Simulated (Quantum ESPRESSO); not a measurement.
# puckered SnS, 1 layer, stepped through biaxial strain, part 4 of 7

What law, if any, do the results for puckered SnS, 1 layer follow against biaxial strain?

Quantum ESPRESSO 7.5; plane-wave DFT, PBE, GBRV ultrasoft pseudopotentials.

So far. Step 3 (Relaxing the ions, -4 %): The relaxation lowers the energy by 24 meV an atom. Step 6 (Bands along a path, -4 %): Along this path the valence top lies near X and the conduction bottom at Γ.

### 7. Relaxation with pw.x, -3 %

m1.relax.in reads:

```
&control
  prefix = 'm1.relax'
  outdir = './out'
  pseudo_dir = './pseudo'
  nstep = 40
  forc_conv_thr = 0.0003
  calculation = 'relax'
  tstress = .true.
/
&system
  ibrav = 0
  nat = 4
  ntyp = 2
  ecutwfc = 50
  ecutrho = 250
  occupations = 'smearing'
  smearing = 'fd'
  degauss = 0.002
/
&electrons
  conv_thr = 1e-09
  mixing_beta = 0.4
  electron_maxstep = 120
  mixing_mode = 'plain'
/
&ions
/
ATOMIC_SPECIES
  Sn  118.7100  sn_pbe_v1.4.uspp.F.UPF
  S   32.0600  s_pbe_v1.4.uspp.F.UPF
CELL_PARAMETERS angstrom
  4.08017469893000 0.00000000000000 0.00000000000000
  0.00000000000000 3.92534381982000 0.00000000000000
  0.00000000000000 0.00000000000000 17.63760000000000
ATOMIC_POSITIONS crystal
  Sn  0.032223951400 0.000000000000 0.417620261500
  S   0.467776048600 0.500000000000 0.436210213000
  S   0.967776048600 0.000000000000 0.563789787000
  Sn  0.532223951400 0.500000000000 0.582379738500
K_POINTS automatic
  8 8 1 0 0 0
```

Run with:

```
$ OMP_NUM_THREADS=1 mpirun -n 4 pw.x -nk 4 -in m1.relax.in > m1.relax.out
```

The log of the run:

```text
[banner, memory and clock lines left out]
Program PWSCF v.7.5 starts
[...]
Message from routine setup:
[...]
number of electrons       =        40.00
     number of Kohn-Sham states=           24
     kinetic-energy cutoff     =      50.0000  Ry
     charge density cutoff     =     250.0000  Ry
[...]
number of k points=    25  Fermi-Dirac smearing, width (Ry)=  0.0020
[...]
Dense  grid:   127161 G-vectors     FFT dimensions: (  40,  40, 180)
[...]
negative rho (up, down):  2.645E-04 0.000E+00
     Starting wfcs are   26 randomized atomic wfcs
[...]
negative rho (up, down):  8.461E-05 0.000E+00
[...]
estimated scf accuracy    <       1.29822152 Ry
[...]
negative rho (up, down):  1.705E-04 0.000E+00
[...]
estimated scf accuracy    <       0.10349043 Ry
[...]
negative rho (up, down):  2.397E-04 0.000E+00
[...]
estimated scf accuracy    <       0.01140970 Ry
[...]
negative rho (up, down):  2.927E-04 0.000E+00
[...]
estimated scf accuracy    <       0.00202371 Ry
[...]
negative rho (up, down):  3.401E-04 0.000E+00
[...]
estimated scf accuracy    <       0.00036937 Ry
[...]
negative rho (up, down):  3.496E-04 0.000E+00
[...]
estimated scf accuracy    <       0.00001260 Ry
[...]
negative rho (up, down):  3.553E-04 0.000E+00
[...]
estimated scf accuracy    <       0.00000403 Ry
[...]
negative rho (up, down):  3.587E-04 0.000E+00
[...]
estimated scf accuracy    <       0.00000046 Ry
[...]
negative rho (up, down):  3.601E-04 0.000E+00
[...]
estimated scf accuracy    <       0.00000013 Ry
[...]
negative rho (up, down):  3.608E-04 0.000E+00
[...]
estimated scf accuracy    <          6.3E-09 Ry
[...]
negative rho (up, down):  3.613E-04 0.000E+00
[...]
estimated scf accuracy    <          8.9E-09 Ry
[...]
negative rho (up, down):  3.620E-04 0.000E+00
[...]
the Fermi energy is     0.5889 ev
!    total energy              =    -366.79505391 Ry
     estimated scf accuracy    <          1.3E-10 Ry
     smearing contrib. (-TS)   =      -0.00000000 Ry
     internal energy E=F+TS    =    -366.79505391 Ry
[...]
one-electron contribution =   -1122.46724929 Ry
     hartree contribution      =     574.34646274 Ry
     xc contribution           =    -102.91525788 Ry
     ewald contribution        =     284.24099052 Ry
     convergence has been achieved in  12 iterations
     negative rho (up, down):  3.620E-04 0.000E+00
[...]
Total force =     0.023591     Total SCF correction =     0.000041
[...]
negative rho (up, down):  3.620E-04 0.000E+00
[...]
negative rho (up, down):  3.585E-04 0.000E+00
[...]
negative rho (up, down):  3.583E-04 0.000E+00
[...]
estimated scf accuracy    <       0.00004429 Ry
[...]
negative rho (up, down):  3.587E-04 0.000E+00
[...]
estimated scf accuracy    <       0.00000570 Ry
[...]
negative rho (up, down):  3.589E-04 0.000E+00
[...]
estimated scf accuracy    <       0.00000129 Ry
[...]
negative rho (up, down):  3.591E-04 0.000E+00
[...]
estimated scf accuracy    <       0.00000026 Ry
[...]
negative rho (up, down):  3.593E-04 0.000E+00
[...]
estimated scf accuracy    <       0.00000004 Ry
[...]
negative rho (up, down):  3.594E-04 0.000E+00
[...]
estimated scf accuracy    <          2.5E-09 Ry
[...]
negative rho (up, down):  3.596E-04 0.000E+00
[...]
the Fermi energy is     0.5744 ev
!    total energy              =    -366.79557515 Ry
     estimated scf accuracy    <          3.4E-10 Ry
     smearing contrib. (-TS)   =      -0.00000000 Ry
     internal energy E=F+TS    =    -366.79557515 Ry
[...]
one-electron contribution =   -1120.39590172 Ry
     hartree contribution      =     573.31846996 Ry
     xc contribution           =    -102.90862727 Ry
     ewald contribution        =     283.19048389 Ry
     convergence has been achieved in   7 iterations
     negative rho (up, down):  3.596E-04 0.000E+00
[...]
Total force =     0.020655     Total SCF correction =     0.000025
[...]
negative rho (up, down):  3.596E-04 0.000E+00
[...]
WARNING: bfgs curvature condition failed, Theta= 0.916
[...]
negative rho (up, down):  3.556E-04 0.000E+00
[...]
negative rho (up, down):  3.552E-04 0.000E+00
[...]
estimated scf accuracy    <       0.00004731 Ry
[...]
negative rho (up, down):  3.557E-04 0.000E+00
[...]
estimated scf accuracy    <       0.00000736 Ry
[...]
negative rho (up, down):  3.558E-04 0.000E+00
[...]
estimated scf accuracy    <       0.00000165 Ry
[...]
negative rho (up, down):  3.561E-04 0.000E+00
[...]
estimated scf accuracy    <       0.00000023 Ry
[...]
negative rho (up, down):  3.563E-04 0.000E+00
[...]
estimated scf accuracy    <       0.00000004 Ry
[...]
negative rho (up, down):  3.564E-04 0.000E+00
[...]
estimated scf accuracy    <          7.5E-09 Ry
[...]
negative rho (up, down):  3.565E-04 0.000E+00
[...]
estimated scf accuracy    <          8.2E-10 Ry
[...]
negative rho (up, down):  3.565E-04 0.000E+00
[...]
estimated scf accuracy    <          6.8E-10 Ry
[...]
negative rho (up, down):  3.565E-04 0.000E+00
[...]
estimated scf accuracy    <          1.4E-10 Ry
[...]
negative rho (up, down):  3.565E-04 0.000E+00
[...]
the Fermi energy is     0.5784 ev
!    total energy              =    -366.79607667 Ry
     estimated scf accuracy    <          8.1E-12 Ry
     smearing contrib. (-TS)   =      -0.00000000 Ry
     internal energy E=F+TS    =    -366.79607667 Ry
[...]
one-electron contribution =   -1118.21199145 Ry
     hartree contribution      =     572.23437078 Ry
     xc contribution           =    -102.90166242 Ry
     ewald contribution        =     282.08320643 Ry
     convergence has been achieved in  10 iterations
     negative rho (up, down):  3.565E-04 0.000E+00
[...]
Total force =     0.017755     Total SCF correction =     0.000005
[...]
negative rho (up, down):  3.565E-04 0.000E+00
[...]
negative rho (up, down):  3.498E-04 0.000E+00
[...]
negative rho (up, down):  3.493E-04 0.000E+00
[...]
estimated scf accuracy    <       0.00010978 Ry
[...]
negative rho (up, down):  3.501E-04 0.000E+00
[...]
estimated scf accuracy    <       0.00001721 Ry
[...]
negative rho (up, down):  3.504E-04 0.000E+00
[...]
estimated scf accuracy    <       0.00000392 Ry
[...]
negative rho (up, down):  3.508E-04 0.000E+00
[...]
estimated scf accuracy    <       0.00000067 Ry
[...]
estimated scf accuracy    <       0.00000002 Ry
[...]
negative rho (up, down):  3.434E-04 0.000E+00
[...]
estimated scf accuracy    <          4.4E-09 Ry
[...]
negative rho (up, down):  3.435E-04 0.000E+00
[...]
estimated scf accuracy    <          3.5E-09 Ry
[...]
negative rho (up, down):  3.436E-04 0.000E+00
[...]
estimated scf accuracy    <          2.4E-10 Ry
[...]
negative rho (up, down):  3.437E-04 0.000E+00
[...]
estimated scf accuracy    <          9.8E-11 Ry
[...]
negative rho (up, down):  3.438E-04 0.000E+00
[...]
the Fermi energy is     0.5589 ev
!    total energy              =    -366.79738816 Ry
     estimated scf accuracy    <          3.9E-12 Ry
     smearing contrib. (-TS)   =      -0.00000000 Ry
     internal energy E=F+TS    =    -366.79738816 Ry
[...]
one-electron contribution =   -1110.67568049 Ry
     hartree contribution      =     568.49032131 Ry
     xc contribution           =    -102.87772286 Ry
     ewald contribution        =     278.26569389 Ry
     convergence has been achieved in  11 iterations
     negative rho (up, down):  3.438E-04 0.000E+00
[...]
Total force =     0.010074     Total SCF correction =     0.000014
[...]
negative rho (up, down):  3.438E-04 0.000E+00
[...]
negative rho (up, down):  3.228E-04 0.000E+00
[...]
negative rho (up, down):  3.229E-04 0.000E+00
[...]
estimated scf accuracy    <       0.00060084 Ry
[...]
negative rho (up, down):  3.268E-04 0.000E+00
[...]
estimated scf accuracy    <       0.00009828 Ry
[...]
negative rho (up, down):  3.287E-04 0.000E+00
[...]
estimated scf accuracy    <       0.00002153 Ry
[...]
negative rho (up, down):  3.307E-04 0.000E+00
[...]
estimated scf accuracy    <       0.00000477 Ry
[...]
negative rho (up, down):  3.324E-04 0.000E+00
[...]
estimated scf accuracy    <       0.00000066 Ry
[...]
negative rho (up, down):  3.331E-04 0.000E+00
[...]
estimated scf accuracy    <       0.00000014 Ry
[...]
negative rho (up, down):  3.337E-04 0.000E+00
[...]
estimated scf accuracy    <       0.00000001 Ry
[...]
negative rho (up, down):  3.340E-04 0.000E+00
[...]
estimated scf accuracy    <       0.00000002 Ry
[...]
negative rho (up, down):  3.342E-04 0.000E+00
[...]
estimated scf accuracy    <          2.8E-09 Ry
[...]
negative rho (up, down):  3.343E-04 0.000E+00
[...]
estimated scf accuracy    <          2.0E-09 Ry
[...]
negative rho (up, down):  3.345E-04 0.000E+00
[...]
the Fermi energy is     0.5428 ev
!    total energy              =    -366.79796270 Ry
     estimated scf accuracy    <          2.0E-11 Ry
     smearing contrib. (-TS)   =      -0.00000000 Ry
     internal energy E=F+TS    =    -366.79796270 Ry
[...]
one-electron contribution =   -1104.55746507 Ry
     hartree contribution      =     565.44660941 Ry
     xc contribution           =    -102.85853355 Ry
     ewald contribution        =     275.17142651 Ry
     convergence has been achieved in  11 iterations
     negative rho (up, down):  3.345E-04 0.000E+00
[...]
Total force =     0.008844     Total SCF correction =     0.000024
[...]
negative rho (up, down):  3.345E-04 0.000E+00
[...]
negative rho (up, down):  3.283E-04 0.000E+00
[...]
negative rho (up, down):  3.277E-04 0.000E+00
[...]
estimated scf accuracy    <       0.00020785 Ry
[...]
negative rho (up, down):  3.293E-04 0.000E+00
[...]
estimated scf accuracy    <       0.00003757 Ry
[...]
negative rho (up, down):  3.297E-04 0.000E+00
[...]
estimated scf accuracy    <       0.00000898 Ry
[...]
negative rho (up, down):  3.306E-04 0.000E+00
[...]
estimated scf accuracy    <       0.00000217 Ry
[...]
negative rho (up, down):  3.314E-04 0.000E+00
[...]
estimated scf accuracy    <       0.00000024 Ry
[...]
negative rho (up, down):  3.317E-04 0.000E+00
[...]
estimated scf accuracy    <       0.00000012 Ry
[...]
negative rho (up, down):  3.320E-04 0.000E+00
[...]
estimated scf accuracy    <          3.2E-09 Ry
[...]
negative rho (up, down):  3.321E-04 0.000E+00
[...]
estimated scf accuracy    <          9.1E-09 Ry
[...]
negative rho (up, down):  3.322E-04 0.000E+00
[...]
estimated scf accuracy    <          7.4E-11 Ry
[...]
negative rho (up, down):  3.324E-04 0.000E+00
[...]
the Fermi energy is     0.5377 ev
!    total energy              =    -366.79816117 Ry
     estimated scf accuracy    <          6.1E-12 Ry
     smearing contrib. (-TS)   =      -0.00000000 Ry
     internal energy E=F+TS    =    -366.79816117 Ry
[...]
one-electron contribution =   -1101.59506441 Ry
     hartree contribution      =     563.97018085 Ry
     xc contribution           =    -102.84904553 Ry
     ewald contribution        =     273.67576791 Ry
     convergence has been achieved in  10 iterations
     negative rho (up, down):  3.324E-04 0.000E+00
[...]
the Fermi energy is     0.5272 ev
!    total energy              =    -366.79854987 Ry
     estimated scf accuracy    <          6.2E-12 Ry
     smearing contrib. (-TS)   =      -0.00000000 Ry
     internal energy E=F+TS    =    -366.79854987 Ry
[...]
one-electron contribution =   -1103.26166777 Ry
     hartree contribution      =     564.78559947 Ry
     xc contribution           =    -102.85129663 Ry
     ewald contribution        =     274.52881506 Ry
     convergence has been achieved in   8 iterations
     negative rho (up, down):  3.283E-04 0.000E+00
[...]
Total force =     0.001304     Total SCF correction =     0.000007
[...]
negative rho (up, down):  3.283E-04 0.000E+00
[...]
negative rho (up, down):  3.284E-04 0.000E+00
[...]
negative rho (up, down):  3.284E-04 0.000E+00
[...]
estimated scf accuracy    <       0.00000123 Ry
[...]
negative rho (up, down):  3.284E-04 0.000E+00
[...]
estimated scf accuracy    <       0.00000029 Ry
[...]
negative rho (up, down):  3.283E-04 0.000E+00
[...]
estimated scf accuracy    <       0.00000002 Ry
[...]
negative rho (up, down):  3.283E-04 0.000E+00
[...]
estimated scf accuracy    <          3.8E-09 Ry
[...]
negative rho (up, down):  3.283E-04 0.000E+00
[...]
estimated scf accuracy    <          7.6E-10 Ry
[...]
negative rho (up, down):  3.283E-04 0.000E+00
[...]
estimated scf accuracy    <          9.0E-11 Ry
[...]
negative rho (up, down):  3.283E-04 0.000E+00
[...]
the Fermi energy is     0.5274 ev
!    total energy              =    -366.79855333 Ry
     estimated scf accuracy    <          3.7E-12 Ry
     smearing contrib. (-TS)   =      -0.00000000 Ry
     internal energy E=F+TS    =    -366.79855333 Ry
[...]
one-electron contribution =   -1103.32319490 Ry
     hartree contribution      =     564.81610912 Ry
     xc contribution           =    -102.85173204 Ry
     ewald contribution        =     274.56026450 Ry
     convergence has been achieved in   7 iterations
     negative rho (up, down):  3.283E-04 0.000E+00
[...]
Total force =     0.001344     Total SCF correction =     0.000010
[...]
negative rho (up, down):  3.283E-04 0.000E+00
[...]
negative rho (up, down):  3.283E-04 0.000E+00
[...]
negative rho (up, down):  3.282E-04 0.000E+00
[...]
estimated scf accuracy    <       0.00000282 Ry
[...]
negative rho (up, down):  3.283E-04 0.000E+00
[...]
estimated scf accuracy    <       0.00000065 Ry
[...]
negative rho (up, down):  3.282E-04 0.000E+00
[...]
estimated scf accuracy    <       0.00000006 Ry
[...]
negative rho (up, down):  3.282E-04 0.000E+00
[...]
estimated scf accuracy    <       0.00000003 Ry
[...]
negative rho (up, down):  3.282E-04 0.000E+00
[...]
estimated scf accuracy    <       0.00000002 Ry
[...]
negative rho (up, down):  3.282E-04 0.000E+00
[...]
estimated scf accuracy    <          9.6E-11 Ry
[...]
negative rho (up, down):  3.282E-04 0.000E+00
[...]
```

The job ended after 15 min (4 MPI ranks of Arm Neoverse V2, shared host; peak memory 0.94 GiB; 60 min of CPU time).

Step by step:

```csv
step,energy less that of the first step (eV),largest force (eV/Å)
1,0.0000,0.3665
2,-0.0071,0.3176
3,-0.0139,0.2677
4,-0.0224,0.1994
5,-0.0318,0.1460
6,-0.0396,0.1549
7,-0.0423,0.1527
8,-0.0446,0.1273
9,-0.0465,0.0707
10,-0.0473,0.0262
11,-0.0475,0.0139
12,-0.0475,0.0190
13,-0.0476,0.0206
14,-0.0476,0.0214
15,-0.0477,0.0221
16,-0.0478,0.0223
17,-0.0480,0.0213
18,-0.0482,0.0176
19,-0.0484,0.0094
20,-0.0484,0.0015
```

The atoms that moved most (Å):

```
atom      dx     dy      dz  length
 Sn4  -0.052  0.000   0.089   0.103
 Sn1  -0.052  0.000  -0.089   0.103
  S3   0.052  0.000  -0.075   0.091
  S2   0.052  0.000   0.075   0.091
```

The relaxation lowers the energy by 12 meV an atom.

Read from the output:

| Item | Value |
| --- | --- |
| free energy | -4990.5494 eV |
| Fermi energy | 0.5661 eV |

### 8. Self-consistent run, -3 %

m1.scf.in reads:

```
&control
  prefix = 'm1.scf'
  outdir = './out'
  pseudo_dir = './pseudo'
  calculation = 'scf'
  tprnfor = .true.
/
&system
  ibrav = 0
  nat = 4
  ntyp = 2
  ecutwfc = 40
  ecutrho = 200
  occupations = 'smearing'
  smearing = 'fd'
  degauss = 0.002
  nbnd = 24
/
&electrons
  conv_thr = 1e-09
  mixing_beta = 0.4
  electron_maxstep = 120
  mixing_mode = 'plain'
/
ATOMIC_SPECIES
  Sn  118.7100  sn_pbe_v1.4.uspp.F.UPF
  S   32.0600  s_pbe_v1.4.uspp.F.UPF
CELL_PARAMETERS angstrom
  4.08017469893000 0.00000000000000 0.00000000000000
  0.00000000000000 3.92534381982000 0.00000000000000
  0.00000000000000 0.00000000000000 17.63760000000000
ATOMIC_POSITIONS crystal
  Sn  0.019375300100 0.000000000000 0.412593458500
  S   0.480624699900 0.500000000000 0.440448752800
  S   0.980624699900 0.000000000000 0.559551247200
  Sn  0.519375300100 0.500000000000 0.587406541500
K_POINTS automatic
  8 8 1 0 0 0
```

Run with:

```
$ OMP_NUM_THREADS=1 mpirun -n 4 pw.x -nk 4 -in m1.scf.in > m1.scf.out
```

The log of the run:

```text
[banner, memory and clock lines left out]
Program PWSCF v.7.5 starts
[...]
Message from routine setup:
[...]
number of electrons       =        40.00
     number of Kohn-Sham states=           24
     kinetic-energy cutoff     =      40.0000  Ry
     charge density cutoff     =     200.0000  Ry
[...]
number of k points=    25  Fermi-Dirac smearing, width (Ry)=  0.0020
[...]
Dense  grid:    91089 G-vectors     FFT dimensions: (  36,  36, 160)
[...]
negative rho (up, down):  2.716E-04 0.000E+00
     Starting wfcs are   26 randomized atomic wfcs
[...]
negative rho (up, down):  3.976E-05 0.000E+00
[...]
estimated scf accuracy    <       1.30378621 Ry
[...]
negative rho (up, down):  8.387E-06 0.000E+00
[...]
estimated scf accuracy    <       0.10993104 Ry
[...]
negative rho (up, down):  6.178E-06 0.000E+00
[...]
estimated scf accuracy    <       0.00963974 Ry
[...]
negative rho (up, down):  2.416E-05 0.000E+00
[...]
estimated scf accuracy    <       0.00126150 Ry
[...]
negative rho (up, down):  3.478E-05 0.000E+00
[...]
estimated scf accuracy    <       0.00015349 Ry
[...]
negative rho (up, down):  3.508E-05 0.000E+00
[...]
estimated scf accuracy    <       0.00001167 Ry
[...]
negative rho (up, down):  3.886E-05 0.000E+00
[...]
estimated scf accuracy    <       0.00000258 Ry
[...]
negative rho (up, down):  4.094E-05 0.000E+00
[...]
estimated scf accuracy    <       0.00000025 Ry
[...]
negative rho (up, down):  4.216E-05 0.000E+00
[...]
estimated scf accuracy    <       0.00000004 Ry
[...]
negative rho (up, down):  4.296E-05 0.000E+00
[...]
estimated scf accuracy    <          4.4E-09 Ry
[...]
negative rho (up, down):  4.427E-05 0.000E+00
[...]
the Fermi energy is     0.5335 ev
!    total energy              =    -366.78593906 Ry
     estimated scf accuracy    <          3.6E-10 Ry
     smearing contrib. (-TS)   =      -0.00000000 Ry
     internal energy E=F+TS    =    -366.78593906 Ry
[...]
one-electron contribution =   -1100.15428412 Ry
     hartree contribution      =     563.23848826 Ry
     xc contribution           =    -102.85145737 Ry
     ewald contribution        =     272.98131418 Ry
     convergence has been achieved in  11 iterations
     negative rho (up, down):  4.427E-05 0.000E+00
[...]
Total force =     0.000204     Total SCF correction =     0.000085
[...]
```

It took 29 s on 4 MPI ranks; peak memory 0.52 GiB; 1.9 min of CPU time.

Numbers from this step:

| Property | Result |
| --- | --- |
| free energy | -4990.3769 eV |
| Fermi energy | 0.5335 eV |
| valence top, on the run's zero | -0.06546 eV |
| conduction bottom, on the run's zero | 1.103 eV |
| gap by band count | 1.168 eV |

(Continued in part 5 of 7.)

[Logs are printed without paths, hosts, clocks, repeated set-up lines and the standing remarks that a program may print on its own settings, such as how far it seeks lower states.]

[Hosts, paths, dates, database ids (printed as entryN), source tags and the programs' standing remarks are cut or masked in the printed files.]

[Maps of the electrostatic potential energy from the unnamed code leave out the sawtooth potential of an applied field or a dipole correction, so their vacuum need not be flat; planar profiles and work functions include it.]
